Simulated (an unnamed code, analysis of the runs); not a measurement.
# From contact to tunnelling in a linear B chain, part 2 of 4

Wanted: the passage from contact to tunnelling in a linear B chain.

unnamed code; DFT PBE, plane waves, PAW; relaxation of a chain's period (the session's first sound run).

So far. Step 2 (The relaxed wire): The cell's length comes to 1.549 Å with no moment. Step 3 (The perfect wire): At the computed energy nearest the Fermi level there are 2 channels a spin, and the thermal average gives 2.00 G₀.

## 4. The open system, stretch of the bond -0.2 Å

This step: DFT PBE, plane waves, PAW; transmission of a junction in a chain (unnamed code).

System of this step: linear B chain. The cell holds 16 atoms: 16 B. Its edges and angles: a = 7.500 Å, b = 7.500 Å, c = 24.585 Å, α = 90.0°, β = 90.0°, γ = 90.0°. Vacuum lies along a and b. The structure's axis is c.

The cell is now read as a scatterer between two semi-infinite leads, named by two sites one period apart. The scattering states in its self-consistent potential are matched to the leads' states at each energy. One point across is taken, as for a wire in vacuum.

File input.yaml:

```yaml
crystal:
  lattice:
    - [7.5, 0.0, 0.0]
    - [0.0, 7.5, 0.0]
    - [0.0, 0.0, 24.5847607315]
  atoms:
    - { symbol: B, position: [0.5, 0.5, 0.0] }
    - { symbol: B, position: [0.5, 0.5, 0.063008445] }
    - { symbol: B, position: [0.5, 0.5, 0.12601689] }
    - { symbol: B, position: [0.5, 0.5, 0.189025335] }
    - { symbol: B, position: [0.5, 0.5, 0.25203378] }
    - { symbol: B, position: [0.5, 0.5, 0.315042225] }
    - { symbol: B, position: [0.5, 0.5, 0.37805067] }
    - { symbol: B, position: [0.5, 0.5, 0.441059115] }
    - { symbol: B, position: [0.5, 0.5, 0.49593244] }
    - { symbol: B, position: [0.5, 0.5, 0.558940885] }
    - { symbol: B, position: [0.5, 0.5, 0.62194933] }
    - { symbol: B, position: [0.5, 0.5, 0.684957775] }
    - { symbol: B, position: [0.5, 0.5, 0.74796622] }
    - { symbol: B, position: [0.5, 0.5, 0.810974665] }
    - { symbol: B, position: [0.5, 0.5, 0.87398311] }
    - { symbol: B, position: [0.5, 0.5, 0.936991555] }
kpoints:
  mp_grid: { grid: [1, 1, 5] }
scf:
  occupations: { method: fermi_dirac, width: 0.05 }
hamiltonian:
  xc: pbe
output:
  transmission:
    e_range: [-2, 2]
    de: 0.035
    kmesh: [1, 1]
    reduced_basis: true
    leads: [[15, 0]]
  dos: { projected: true, e_range: [-4, 3] }
  write_potential: true
  write_density: true
  volumetric_format: npy
```

On the command line:

```console
$ dft run input.yaml --threads 4 --pin off --max-ram 8192MiB --backend cpu --events-out ev --progress --plain --runs-dir out
```

Numbers of over 12 decimals in the logs are rounded to 6 here.

The program printed:

```text
[...]
Crystal: 16 atoms, lattice volume = 1382.893 Å³
Basis set: ecut = 420 eV, 27011 PW (Γ)
Bands: 40, of which v1, the nominal top of the filled ones, is band 24 counted from 1 (23 counted from 0)
Symmetry: 16 space group operations
[...]
k-points: 3 of 5
[...]
SCF iter   1: F=—  HF=-2467.019712 eV  |F-HF|=—  |Δ(HF+E_count)|=         —  Δρ=3.90e-3  dr2=2.31e-1  ethr=1.77e-3  ⟨swp⟩=4.7  Hψ=512  notcnv=0  defer=8
[...]
SCF iter   7: F=-2467.039178 eV  HF=-2467.039178 eV  |F-HF|=2.67e-8  |Δ(HF+E_count)|=   2.63e-7  Δρ=1.11e-6  dr2=4.30e-8  ethr=2.08e-10  ⟨swp⟩=35.3  Hψ=891  notcnv=0
SCF 1 converged in 7 iterations: F = -2467.039178 eV  dr2 = 4.30e-8
[...]
transmission: 31 of 186 steps passed
transmission: 62 of 186 steps passed
[...]
transmission: 186 of 186 steps passed
WARN: The output density's exchange-correlation potential varies sharply where the density is thin. Do not read a vacuum level from v_tot or v_xc, or from such a field of the output density. On a cell that repeats whose density bears no net charge and no dipole along the vacuum's axis use v_es (v_loc + v_h of the components); under efield.dipole_correction with no amplitude use v_es + v_field, which holds any externa [...]
SCF converged after 7 iterations
Free energy (F): -2467.039178 eV
[...]
Internal energy: -2466.967063 eV  (E = F + TS)
E sigma→0 (E₀):  -2467.003120 eV
Entropy (-TS):   -0.072115 eV (-4.507 meV/atom)
Fermi energy:    -4.547067 eV
[...]
--- Band table (eV) ---
  k-point 0: bands = [... 20 lower, -5.2424, -5.2424, -4.5669, -4.5669, -4.5303, -4.5303, -3.4189, -3.4189, ... 12 higher]
  k-point 1: bands = [... 20 lower, -5.1569, -5.1569, -4.7290, -4.7290, -4.3497, -4.3497, -3.6400, -3.6400, ... 12 higher]
  k-point 2: bands = [... 20 lower, -5.0367, -5.0367, -4.8876, -4.8876, -4.1372, -4.1372, -3.8876, -3.8876, ... 12 higher]
--- Transmission ---
  basis      : 497 plane waves across, 31 finite elements along
  points     : 1, standing for a mesh of 1 x 1
[...]
crystal 0  : B1, at the sites [15, 0], period 1.5490 Å, over 24.78 Å; its Hamiltonian steps by up to 22.0 meV
[...]
filled         : 14.2 meV under the level at which it is neutral
    channels       : 2.000000e0 a spin
[...]
junction   : crystal 0 to crystal 0, -0.20 to 22.84 Å
    transmission   : 1.970869e0 a spin
    error estimate : 2.589974e-4 a spin from the reduction of the transverse basis, at the most 6.712439e-4 at -0.775000 eV
    conductance    : 2.7137e14 S/m² at 300 K (2.7136e14 on every other energy)
    error estimate : 0.0 % from the energy spacing and 0.0 % from band edges of the leads and from resonances (wavevectors taken as independent; lower de), 0.0 % from the reduction of the transverse basis, 0.1 % from the steps of its leads' Hamiltonians or their offsets (lay more layers), 0.0 % from the distance to neutral
    resistance     : 5.5167e-5 Ω µm² beyond half of each lead's own
```

Wall time 11 s (4 threads of Intel Xeon Platinum 8375C at 2.90GHz (Ice Lake), shared host); peak memory 1.6 GiB; 40 s of CPU time.

Numbers from this step:

| Property | Result |
| --- | --- |
| energy at zero smearing | -2467.0031 eV |
| transmission at the energy nearest the Fermi level, one spin | 1.971 |
| step of the lead's Hamiltonian | 22 meV |
| conductance of the junction | 1.970 G₀ |

Table of transmission, one spin by energy, zero at the Fermi level:

```csv
energy (eV),"transmission, one spin"
-2.000,0
-1.895,0
-1.790,0
-1.685,0
-1.615,0
-1.510,0
-1.405,0
-1.300,0
-1.195,0
-1.090,0
-0.985,0
-0.915,0.928
-0.810,1.87
-0.705,1.85
-0.600,1.86
-0.495,1.89
-0.390,1.93
-0.285,1.96
-0.215,1.97
-0.110,1.97
-0.075,1.97
-0.005,1.97
0.100,1.96
0.205,1.95
0.310,1.94
0.415,1.92
0.485,1.91
0.590,1.90
0.695,1.89
0.800,1.88
0.905,1.88
1.010,1.88
1.115,1.88
1.185,1.88
1.290,1.88
1.395,1.88
1.500,1.88
1.605,1.88
1.710,1.87
1.815,1.87
1.885,1.87
```

The open channels of the lead, one spin by energy, zero at the Fermi level:

```csv
energy (eV),"open channels of the lead, one spin"
-2.00,0
-1.90,0
-1.79,0
-1.69,0
-1.58,0
-1.48,0
-1.37,0
-1.23,0
-1.12,0
-1.02,0
-0.92,2
-0.81,2
-0.70,2
-0.60,2
-0.49,2
-0.39,2
-0.28,2
-0.18,2
-0.07,2
-0.01,2
0.07,2
0.17,2
0.28,2
0.38,2
0.48,2
0.59,2
0.69,2
0.80,2
0.91,2
1.01,2
1.11,2
1.22,2
1.36,2
1.47,2
1.57,2
1.68,2
1.78,2
1.89,2
1.99,2
```

Projected DOS an atom over height of the atomic layer and energy from the Fermi level. Layers: B B B B B B B B B B B B B B B B (hydrogen named only where alone); broadened by a Gaussian of 0.15 eV, since few k-points sample the long cell.

Values in states/eV, 22 rows by 16 columns, each cell a mean:
```
0.30 0.46 0.21 0.45 0.33 0.27 0.46 0.25 0.25 0.46 0.27 0.33 0.45 0.21 0.46 0.30
0.37 0.26 0.38 0.35 0.26 0.41 0.29 0.30 0.30 0.29 0.41 0.26 0.35 0.38 0.26 0.37
0.51 0.26 0.54 0.45 0.30 0.54 0.38 0.37 0.37 0.38 0.54 0.30 0.45 0.54 0.26 0.51
0.43 0.32 0.44 0.41 0.32 0.45 0.39 0.32 0.32 0.39 0.45 0.32 0.41 0.44 0.32 0.43
0.38 0.53 0.47 0.34 0.47 0.54 0.36 0.41 0.41 0.36 0.54 0.47 0.34 0.47 0.53 0.38
0.45 0.59 0.53 0.41 0.52 0.62 0.46 0.43 0.43 0.46 0.62 0.52 0.41 0.53 0.59 0.45
0.66 0.54 0.48 0.60 0.70 0.63 0.47 0.53 0.53 0.47 0.63 0.70 0.60 0.48 0.54 0.66
0.69 0.66 0.69 0.77 0.79 0.70 0.56 0.60 0.60 0.56 0.70 0.79 0.77 0.69 0.66 0.69
0.95 1.05 1.12 1.08 0.97 0.88 0.81 0.93 0.93 0.81 0.88 0.97 1.08 1.12 1.05 0.95
1.23 1.22 1.17 1.08 1.05 1.13 1.23 1.47 1.47 1.23 1.13 1.05 1.08 1.17 1.22 1.23
0.36 0.36 0.36 0.35 0.38 0.44 0.50 0.59 0.59 0.50 0.44 0.38 0.35 0.36 0.36 0.36
0.01 0.02 0.02 0.02 0.02 0.02 0.03 0.03 0.03 0.03 0.02 0.02 0.02 0.02 0.02 0.01
0.00 0.00 0.00 0.00 0.00 0.00 0.00 0.00 0.00 0.00 0.00 0.00 0.00 0.00 0.00 0.00
0.00 0.00 0.00 0.00 0.00 0.00 0.00 0.00 0.00 0.00 0.00 0.00 0.00 0.00 0.00 0.00
0.02 0.02 0.02 0.02 0.03 0.03 0.04 0.04 0.04 0.04 0.03 0.03 0.02 0.02 0.02 0.02
0.22 0.22 0.23 0.25 0.28 0.30 0.38 0.38 0.38 0.38 0.30 0.28 0.25 0.23 0.22 0.22
0.54 0.52 0.50 0.49 0.49 0.50 0.59 0.58 0.58 0.59 0.50 0.49 0.49 0.50 0.52 0.54
0.43 0.42 0.41 0.41 0.39 0.37 0.39 0.35 0.35 0.39 0.37 0.39 0.41 0.41 0.42 0.43
0.30 0.30 0.31 0.32 0.31 0.29 0.31 0.27 0.27 0.31 0.29 0.31 0.32 0.31 0.30 0.30
0.25 0.28 0.29 0.27 0.25 0.26 0.30 0.25 0.25 0.30 0.26 0.25 0.27 0.29 0.28 0.25
0.24 0.25 0.26 0.26 0.23 0.23 0.28 0.23 0.23 0.28 0.23 0.23 0.26 0.26 0.25 0.24
0.28 0.20 0.22 0.29 0.26 0.20 0.25 0.25 0.25 0.25 0.20 0.26 0.29 0.22 0.20 0.28
```
Columns: height of the atomic layer (Å) from 0 to 23.0 (not evenly spaced); rows upwards: energy from the Fermi level (eV) from -3.98 to 1.47.

By hand: the program gives 2.7137 × 10^14 S/m² over the cell's cross-section of 56.25 Å² = 5.625 × 10^-19 m², so one cell conducts 1.526 × 10^-4 S. Divided by G0 = 2e²/h = 7.748 × 10^-5 S this is 1.97 G0, a resistance of 6.55 kΩ.

The conductance is 1.97 G₀, with 2 channels a spin open in the lead. The lead's Hamiltonian steps by 22.0 meV, which the program lets pass, though it counts in the error estimate.

## 5. Transmission, stretch of the bond 0.3 Å

The bond is now opened by 0.3 Å, the other bonds kept.

The cell differs from the one that the last finished run ended in (c 24.585 → 25.085 Å).

input.yaml, the sections that differ from step 4:

```yaml
crystal:
  lattice:
    - [7.5, 0.0, 0.0]
    - [0.0, 7.5, 0.0]
    - [0.0, 0.0, 25.0847607315]
  atoms:
    - { symbol: B, position: [0.5, 0.5, 0.0] }
    - { symbol: B, position: [0.5, 0.5, 0.061752534] }
    - { symbol: B, position: [0.5, 0.5, 0.123505068] }
    - { symbol: B, position: [0.5, 0.5, 0.185257603] }
    - { symbol: B, position: [0.5, 0.5, 0.247010137] }
    - { symbol: B, position: [0.5, 0.5, 0.308762671] }
    - { symbol: B, position: [0.5, 0.5, 0.370515205] }
    - { symbol: B, position: [0.5, 0.5, 0.43226774] }
    - { symbol: B, position: [0.5, 0.5, 0.505979726] }
    - { symbol: B, position: [0.5, 0.5, 0.56773226] }
    - { symbol: B, position: [0.5, 0.5, 0.629484795] }
    - { symbol: B, position: [0.5, 0.5, 0.691237329] }
    - { symbol: B, position: [0.5, 0.5, 0.752989863] }
    - { symbol: B, position: [0.5, 0.5, 0.814742397] }
    - { symbol: B, position: [0.5, 0.5, 0.876494932] }
    - { symbol: B, position: [0.5, 0.5, 0.938247466] }
# kpoints, scf, hamiltonian, output: as in step 4
```

The program printed:

```text
[...]
Crystal: 16 atoms, lattice volume = 1411.018 Å³
Basis set: ecut = 420 eV, 27643 PW (Γ)
Bands: 40, of which v1, the nominal top of the filled ones, is band 24 counted from 1 (23 counted from 0)
Symmetry: 16 space group operations
[...]
k-points: 3 of 5
[...]
SCF iter   1: F=—  HF=-2466.990952 eV  |F-HF|=—  |Δ(HF+E_count)|=         —  Δρ=3.55e-3  dr2=2.99e-1  ethr=1.77e-3  ⟨swp⟩=4.3  Hψ=494  notcnv=0  defer=8
[...]
SCF iter   7: F=-2467.001792 eV  HF=-2467.001792 eV  |F-HF|=2.17e-8  |Δ(HF+E_count)|=   1.61e-7  Δρ=1.06e-6  dr2=3.51e-8  ethr=2.08e-10  ⟨swp⟩=34.7  Hψ=918  notcnv=0
SCF 1 converged in 7 iterations: F = -2467.001792 eV  dr2 = 3.51e-8
[...]
transmission: 31 of 186 steps passed
transmission: 62 of 186 steps passed
[...]
transmission: 186 of 186 steps passed
[...]
SCF converged after 7 iterations
Free energy (F): -2467.001792 eV
[...]
Internal energy: -2466.928543 eV  (E = F + TS)
E sigma→0 (E₀):  -2466.965168 eV
Entropy (-TS):   -0.073249 eV (-4.578 meV/atom)
Fermi energy:    -4.510843 eV
[...]
--- Band table (eV) ---
  k-point 0: bands = [... 20 lower, -5.1647, -5.1647, -4.5411, -4.5411, -4.4842, -4.4842, -3.4609, -3.4609, ... 12 higher]
  k-point 1: bands = [... 20 lower, -5.0926, -5.0926, -4.6847, -4.6847, -4.3234, -4.3234, -3.6472, -3.6472, ... 12 higher]
  k-point 2: bands = [... 20 lower, -4.9831, -4.9831, -4.8314, -4.8314, -4.1281, -4.1281, -3.8732, -3.8732, ... 12 higher]
--- Transmission ---
  basis      : 497 plane waves across, 31 finite elements along
  points     : 1, standing for a mesh of 1 x 1
[...]
filled         : 24.9 meV over the level at which it is neutral
    channels       : 2.000000e0 a spin
[...]
junction   : crystal 0 to crystal 0, -0.20 to 23.34 Å
    transmission   : 1.922321e0 a spin
[...]
conductance    : 2.6450e14 S/m² at 300 K (2.6448e14 on every other energy)
[...]
resistance     : 1.5082e-4 Ω µm² beyond half of each lead's own
```

The job ended after 12 s (4 threads; peak memory 1.5 GiB).

This step gave:

- energy at zero smearing: -2466.9652 eV
- transmission at the energy nearest the Fermi level, one spin: 1.922
- step of the lead's Hamiltonian: 32.4 meV
- conductance of the junction: 1.920 G₀

Transmission, one spin against energy, zero at the Fermi level:

energy (eV), transmission, one spin and a bar:
```
   -2.000       0.00 
   -1.790       0.00 
   -1.615       0.00 
   -1.405       0.00 
   -1.195       0.00 
   -0.985       0.00 
   -0.810       1.61 #########################
   -0.600       1.65 ##########################
   -0.390       1.81 ############################
   -0.215       1.91 ##############################
   -0.075       1.93 ##############################
   -0.005       1.92 ##############################
    0.205       1.87 #############################
    0.415       1.80 ############################
    0.590       1.76 ###########################
    0.800       1.73 ###########################
    1.010       1.72 ###########################
    1.185       1.72 ###########################
    1.395       1.72 ###########################
    1.605       1.71 ###########################
    1.815       1.71 ###########################
```

Projected DOS an atom over height of the atomic layer and energy from the Fermi level. Layers: B B B B B B B B B B B B B B B B (hydrogen named only where alone); broadened by a Gaussian of 0.15 eV, since few k-points sample the long cell.

Ten even steps from '0' (0.00 states/eV) to '9' (1.32 states/eV), each cell a mean:
```
1413313313314133
2212122221212222
4224133331422422
4223223322322422
2343243342343233
3353244442353344
4543355553345433
5544576675445555
7678997799876788
8999876678999888
2222211112222222
0000000000000000
0000000000000000
0000000000000000
0000000000000000
1111112211111111
4333335533333444
3332223322233333
2222212212222211
1122212212221122
1112211112211122
2211211112112211
```
Columns: height of the atomic layer (Å) from 1.55 to 25.1 (not evenly spaced); rows upwards: energy from the Fermi level (eV) from -3.98 to 1.47.

The conductance is 1.92 G₀, with 2 channels a spin open in the lead. The conductance is 0.97 times that of the last run that gave one. The lead's Hamiltonian steps by 32.4 meV, which the program calls too much for a lead.

## 6. Conductance and thermopower from T(E)

This step: Landauer integrals over the computed T(E), interpolated linearly between its energies (analysis of the runs above).

Conductance and thermopower are moments of T(E) over the thermal window; sliding the window along E stands for a gate that leaves T(E) rigid.

Numbers from this step:

```
conductance at 300 K, interpolated from T(E) : 1.920 G₀
thermopower at 300 K                         : 0.4347 μV/K
Lorenz number over L0                        : 0.9969
```

T(E) held rigid; rough near sharp steps of T(E). Table of conductance at 300 K by shift of the leads' level:

shift of the leads' level (eV), log10 conductance at 300 K (G₀) and a bar from the least value:
```
    -1.05       -2.0 
    -0.95       -0.6 ###################
    -0.85        0.1 ############################
    -0.75        0.2 #############################
    -0.70        0.2 #############################
    -0.60        0.2 #############################
    -0.50        0.2 #############################
    -0.40        0.3 ##############################
    -0.30        0.3 ##############################
    -0.20        0.3 ##############################
    -0.10        0.3 ##############################
    -0.05        0.3 ##############################
     0.05        0.3 ##############################
     0.15        0.3 ##############################
     0.25        0.3 ##############################
     0.35        0.3 ##############################
     0.45        0.3 ##############################
     0.55        0.2 ##############################
     0.65        0.2 #############################
     0.70        0.2 #############################
     0.80        0.2 #############################
     0.90        0.2 #############################
     1.00        0.2 #############################
     1.10        0.2 #############################
     1.20        0.2 #############################
     1.30        0.2 #############################
     1.35        0.2 #############################
     1.45        0.2 #############################
     1.55        0.2 #############################
     1.65        0.2 #############################
```

T(E) held rigid; rough near sharp steps of T(E). Table of thermopower at 300 K by shift of the leads' level:

shift of the leads' level (eV), thermopower at 300 K (μV/K) and a bar from the least value:
```
    -1.05       -457 
    -0.90        -98 #######################
    -0.80        -18 #############################
    -0.65          0 ##############################
    -0.55         -2 ##############################
    -0.40         -3 ##############################
    -0.30         -2 ##############################
    -0.15         -1 ##############################
     0.00          0 ##############################
     0.10          1 ##############################
     0.25          1 ##############################
     0.35          1 ##############################
     0.50          1 ##############################
     0.60          1 ##############################
     0.75          0 ##############################
     0.90          0 ##############################
     1.00          0 ##############################
     1.15          0 ##############################
     1.25          0 ##############################
     1.40          0 ##############################
     1.50          0 ##############################
     1.65          0 ##############################
```

The two levels move by half the bias each and T(E) is held rigid. Table of current from the zero-bias T(E) by bias:

```csv
bias (V),current from the zero-bias T(E) (μA)
0.000,0
0.100,14.9
0.200,29.7
0.300,44.5
0.400,59.2
0.500,73.8
0.600,88.3
0.700,103
0.800,117
0.900,130
1.000,144
1.100,158
1.200,171
1.300,184
1.400,197
1.500,210
1.600,223
1.700,235
1.800,246
1.900,255
2.000,262
```

By hand, Mott's formula: S = −(π²k²T/3e) d ln T/dE, and π²k²T/3e = 7.33 μV/K × eV at 300 K. The computed T is 1.93 at -0.075 eV and 1.91 at +0.065 eV, so d ln T/dE ≈ -0.0575 per eV and S ≈ 0.422 μV/K, against 0.435 from the integrals.

The thermopower is 0.435 μV/K. The Lorenz ratio is 1.00, where the Wiedemann-Franz law gives 1. Moving the level by up to 0.1 eV either way gives -0.18 to 0.90 μV/K.

[end of part 2 of 4]

[Logs are printed without paths, hosts, clocks, repeated set-up lines and the standing remarks that a program may print on its own settings, such as how far it seeks lower states.]

[Hosts, paths, dates, database ids (printed as entryN), source tags and the programs' standing remarks are cut or masked in the printed files.]
